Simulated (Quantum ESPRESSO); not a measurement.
# 1T-ZrS2, layer by layer, part 6 of 7

Wanted: polarisability and band edges of 1T-ZrS2, layer by layer.

Quantum ESPRESSO 7.5; plane-wave DFT, PBE, GBRV ultrasoft pseudopotentials.

So far. Step 8 (Bands along a path, 1 layer: no field): Along this path the valence top lies at Γ and the conduction bottom at M. Step 10 (Variable-cell relaxation, 2 layers):  The last row is no step: it is a fresh SCF in the final cell with a new plane-wave basis, +0 meV from the row before.

## Step 11: Ground state, 2 layers: no field

Level of this step: plane-wave DFT, PBE, GBRV ultrasoft pseudopotentials (Quantum ESPRESSO 7.5).

Input file n2.f0.in:

```
&control
  prefix = 'n2.f0'
  outdir = './out'
  pseudo_dir = './pseudo'
  calculation = 'scf'
  tprnfor = .true.
  tefield = .true.
  dipfield = .true.
/
&system
  ibrav = 0
  nat = 6
  ntyp = 2
  ecutwfc = 40
  ecutrho = 200
  occupations = 'smearing'
  smearing = 'fd'
  degauss = 0.004
  edir = 3
  emaxpos = 0.97
  eopreg = 0.04
  eamp = 0.0
  nbnd = 28
/
&electrons
  conv_thr = 1e-09
  mixing_beta = 0.4
  electron_maxstep = 120
  mixing_mode = 'plain'
/
ATOMIC_SPECIES
  S   32.0600  s_pbe_v1.4.uspp.F.UPF
  Zr  91.2240  zr_pbe_v1.uspp.F.UPF
CELL_PARAMETERS angstrom
  3.64332801100000 0.00000000000000 0.00000000000000
  -1.82166400500000 3.15521461200000 0.00000000000000
  0.00000000000000 0.00000000000000 26.60160826000000
ATOMIC_POSITIONS crystal
  S   0.666666666700 0.333333333300 0.336699285700
  Zr  0.000000000000 0.000000000000 0.391592015400
  S   0.333333333300 0.666666666700 0.446372898600
  S   0.666666666700 0.333333333300 0.553627101400
  Zr  0.000000000000 0.000000000000 0.608407984600
  S   0.333333333300 0.666666666700 0.663300714300
K_POINTS automatic
  12 12 1 0 0 0
```

Launch:

```console
$ OMP_NUM_THREADS=1 mpirun -n 4 pw.x -nk 4 -in n2.f0.in > n2.f0.out
```

What it wrote:

```text
[banner, memory and clock lines left out]
Program PWSCF v.7.5 starts
[...]
number of electrons       =        48.00
     number of Kohn-Sham states=           28
     kinetic-energy cutoff     =      40.0000  Ry
     charge density cutoff     =     200.0000  Ry
[...]
number of k points=    74  Fermi-Dirac smearing, width (Ry)=  0.0040
[...]
Dense  grid:    98639 G-vectors     FFT dimensions: (  32,  32, 240)
[...]
negative rho (up, down):  1.212E-01 0.000E+00
[...]
Starting wfcs are   42 randomized atomic wfcs
[...]
negative rho (up, down):  1.228E-01 0.000E+00
[...]
estimated scf accuracy    <       0.39801783 Ry
[...]
negative rho (up, down):  1.242E-01 0.000E+00
[...]
estimated scf accuracy    <       0.06648338 Ry
[...]
negative rho (up, down):  1.252E-01 0.000E+00
[...]
estimated scf accuracy    <       0.00905665 Ry
[...]
negative rho (up, down):  1.261E-01 0.000E+00
[...]
estimated scf accuracy    <       0.00251894 Ry
[...]
negative rho (up, down):  1.262E-01 0.000E+00
[...]
estimated scf accuracy    <       0.00093157 Ry
[...]
negative rho (up, down):  1.261E-01 0.000E+00
[...]
estimated scf accuracy    <       0.00025605 Ry
[...]
negative rho (up, down):  1.261E-01 0.000E+00
[...]
estimated scf accuracy    <       0.00011713 Ry
[...]
negative rho (up, down):  1.261E-01 0.000E+00
[...]
estimated scf accuracy    <       0.00006708 Ry
[...]
negative rho (up, down):  1.261E-01 0.000E+00
[...]
estimated scf accuracy    <       0.00000431 Ry
[...]
negative rho (up, down):  1.261E-01 0.000E+00
[...]
estimated scf accuracy    <       0.00000073 Ry
[...]
negative rho (up, down):  1.260E-01 0.000E+00
[...]
estimated scf accuracy    <       0.00000017 Ry
[...]
negative rho (up, down):  1.260E-01 0.000E+00
[...]
estimated scf accuracy    <       0.00000009 Ry
[...]
negative rho (up, down):  1.260E-01 0.000E+00
[...]
estimated scf accuracy    <       0.00000003 Ry
[...]
negative rho (up, down):  1.260E-01 0.000E+00
[...]
Total length         48.2590 bohr
[...]
estimated scf accuracy    <          7.5E-09 Ry
[...]
negative rho (up, down):  1.260E-01 0.000E+00
[...]
Computed dipole along edir(3) :
        Dipole               -0.0001 Ry au,         -0.0002 Debye
        Dipole field         -0.0000 Ry au,
        Potential amp.        0.0000 Ry
        Total length         48.2590 bohr
[...]
the Fermi energy is     0.0803 ev
!    total energy              =    -295.38302331 Ry
     estimated scf accuracy    <          4.7E-10 Ry
     smearing contrib. (-TS)   =      -0.00000047 Ry
     internal energy E=F+TS    =    -295.38302284 Ry
[...]
one-electron contribution =   -2180.83801579 Ry
     hartree contribution      =    1093.88815848 Ry
     xc contribution           =     -69.39483671 Ry
     ewald contribution        =     860.96167119 Ry
     electric field correction =       0.00000000 Ry
     convergence has been achieved in  15 iterations
     negative rho (up, down):  1.260E-01 0.000E+00
[...]
Total force =     0.006473     Total SCF correction =     0.000099
[...]
```

Run time: 4.9 min. Hardware: 4 MPI ranks of Arm Neoverse N1, shared host; peak memory 0.96 GiB; 20 min of CPU time.

Numbers from this step:

* free energy: -4018.8908 eV
* Fermi energy: 0.0803 eV
* dipole along the normal: -4.16e-5 e·Å
* valence top, on the run's zero: -0.4127 eV
* conduction bottom, on the run's zero: 0.6117 eV
* gap by band count: 1.024 eV

## Step 12: Potential by pp.x, 2 layers

Input file n2.f0.pot.in:

```
&inputpp
  prefix = 'n2.f0'
  outdir = './out'
  filplot = 'n2.f0.pot.dat'
  plot_num = 11
/
```

Launch:

```console
$ OMP_NUM_THREADS=1 mpirun -n 4 pp.x -in n2.f0.pot.in > n2.f0.pot.out
```

Elapsed: 1.4 s, on 4 MPI ranks; peak memory 0.11 GiB.

Read from the output:

* slope of the potential above: 1.18e-5 eV/Å
* upper vacuum line continued to the top atoms, over the valence top: 6.388 eV
* slope of the potential below: -1.02e-5 eV/Å
* lower vacuum line continued to the bottom atoms, over the valence top: 6.387 eV
* vacuum level at the upper face over the valence top of the mesh: 6.388 eV
* vacuum level at the lower face over the valence top of the mesh: 6.387 eV

## Step 13: Self-consistent run, 2 layers: field 0.1 V/Å

n2.f1.in is the input of step 11 with these lines changed:

```diff
@@ -1,3 +1,3 @@
 &control
-  prefix = 'n2.f0'
+  prefix = 'n2.f1'
   outdir = './out'
@@ -21,3 +21,3 @@
   eopreg = 0.04
-  eamp = 0.0
+  eamp = 0.00194469
   nbnd = 28
@@ -29,2 +29,3 @@
   mixing_mode = 'plain'
+  startingpot = 'file'
 /
```

Launch:

```console
$ cp -r out/n2.f0.save out/n2.f1.save
$ OMP_NUM_THREADS=1 mpirun -n 4 pw.x -nk 4 -in n2.f1.in > n2.f1.out
```

What it wrote:

```text
[banner, memory and clock lines left out]
Program PWSCF v.7.5 starts
[...]
number of electrons       =        48.00
     number of Kohn-Sham states=           28
     kinetic-energy cutoff     =      40.0000  Ry
     charge density cutoff     =     200.0000  Ry
[...]
number of k points=    74  Fermi-Dirac smearing, width (Ry)=  0.0040
[...]
Dense  grid:    98639 G-vectors     FFT dimensions: (  32,  32, 240)
[...]
The initial density is read from file :
[...]
negative rho (up, down):  1.260E-01 0.000E+00
[...]
Starting wfcs are   42 randomized atomic wfcs
[...]
negative rho (up, down):  1.261E-01 0.000E+00
[...]
estimated scf accuracy    <       0.01651513 Ry
[...]
negative rho (up, down):  1.261E-01 0.000E+00
[...]
estimated scf accuracy    <       0.16123219 Ry
[...]
negative rho (up, down):  1.261E-01 0.000E+00
[...]
estimated scf accuracy    <       0.00033432 Ry
[...]
negative rho (up, down):  1.260E-01 0.000E+00
[...]
estimated scf accuracy    <       0.00011894 Ry
[...]
negative rho (up, down):  1.260E-01 0.000E+00
[...]
estimated scf accuracy    <       0.00001528 Ry
[...]
negative rho (up, down):  1.260E-01 0.000E+00
[...]
estimated scf accuracy    <       0.00001442 Ry
[...]
negative rho (up, down):  1.260E-01 0.000E+00
[...]
estimated scf accuracy    <       0.00001307 Ry
[...]
negative rho (up, down):  1.260E-01 0.000E+00
[...]
estimated scf accuracy    <       0.00000031 Ry
[...]
negative rho (up, down):  1.260E-01 0.000E+00
[...]
estimated scf accuracy    <       0.00000024 Ry
[...]
negative rho (up, down):  1.260E-01 0.000E+00
[...]
estimated scf accuracy    <       0.00000014 Ry
[...]
negative rho (up, down):  1.260E-01 0.000E+00
[...]
estimated scf accuracy    <       0.00000005 Ry
[...]
negative rho (up, down):  1.260E-01 0.000E+00
[...]
estimated scf accuracy    <          3.8E-09 Ry
[...]
negative rho (up, down):  1.260E-01 0.000E+00
[...]
estimated scf accuracy    <          1.5E-09 Ry
[...]
negative rho (up, down):  1.260E-01 0.000E+00
[...]
Computed dipole along edir(3) :
        Dipole                0.1148 Ry au,          0.2919 Debye
        Dipole field          0.0007 Ry au,
        E field amplitude [Ha a.u.]:  1.9447E-03
        Potential amp.        0.1202 Ry
        Total length         48.2590 bohr
[...]
the Fermi energy is     0.0963 ev
!    total energy              =    -295.38324660 Ry
     estimated scf accuracy    <          2.3E-11 Ry
     smearing contrib. (-TS)   =      -0.00000059 Ry
     internal energy E=F+TS    =    -295.38324601 Ry
[...]
one-electron contribution =   -2180.83742130 Ry
     hartree contribution      =    1093.88767011 Ry
     xc contribution           =     -69.39479964 Ry
     ewald contribution        =     860.96167119 Ry
     electric field correction =      -0.00036636 Ry
     convergence has been achieved in  14 iterations
     negative rho (up, down):  1.260E-01 0.000E+00
[...]
Total force =     0.006941     Total SCF correction =     0.000022
[...]
```

It took 5.2 min on 4 MPI ranks; peak memory 0.94 GiB; 21 min of CPU time.

Read from the output:

```
free energy                          : -4018.8938 eV
Fermi energy                         : 0.0963 eV
dipole along the normal              : 0.06077 e·Å
valence top, on the run's zero       : -0.3753 eV
conduction bottom, on the run's zero : 0.6094 eV
gap by band count                    : 0.9847 eV
```

## Step 14: Potential by pp.x, 2 layers

Input file n2.f1.pot.in:

```
&inputpp
  prefix = 'n2.f1'
  outdir = './out'
  filplot = 'n2.f1.pot.dat'
  plot_num = 11
/
```

Launch:

```console
$ OMP_NUM_THREADS=1 mpirun -n 4 pp.x -in n2.f1.pot.in > n2.f1.pot.out
```

Elapsed: 1.4 s, on 4 MPI ranks; peak memory 0.11 GiB.

Read from the output:

```
slope of the potential above                                          : 0.1000 eV/Å
upper vacuum line continued to the top atoms, over the valence top    : 6.323 eV
slope of the potential below                                          : 0.09999 eV/Å
lower vacuum line continued to the bottom atoms, over the valence top : 6.411 eV
```

The slope in the vacuum is 0.100 eV/Å for an applied 0.10 V/Å, as it should be.

(Part 6 of 7 ends here.)

[Logs are printed without paths, hosts, clocks, repeated set-up lines and the standing remarks that a program may print on its own settings, such as how far it seeks lower states.]

[Hosts, paths, dates, database ids (printed as entryN), source tags and the programs' standing remarks are cut or masked in the printed files.]

[Maps of the electrostatic potential energy from the unnamed code leave out the sawtooth potential of an applied field or a dipole correction, so their vacuum need not be flat; planar profiles and work functions include it.]
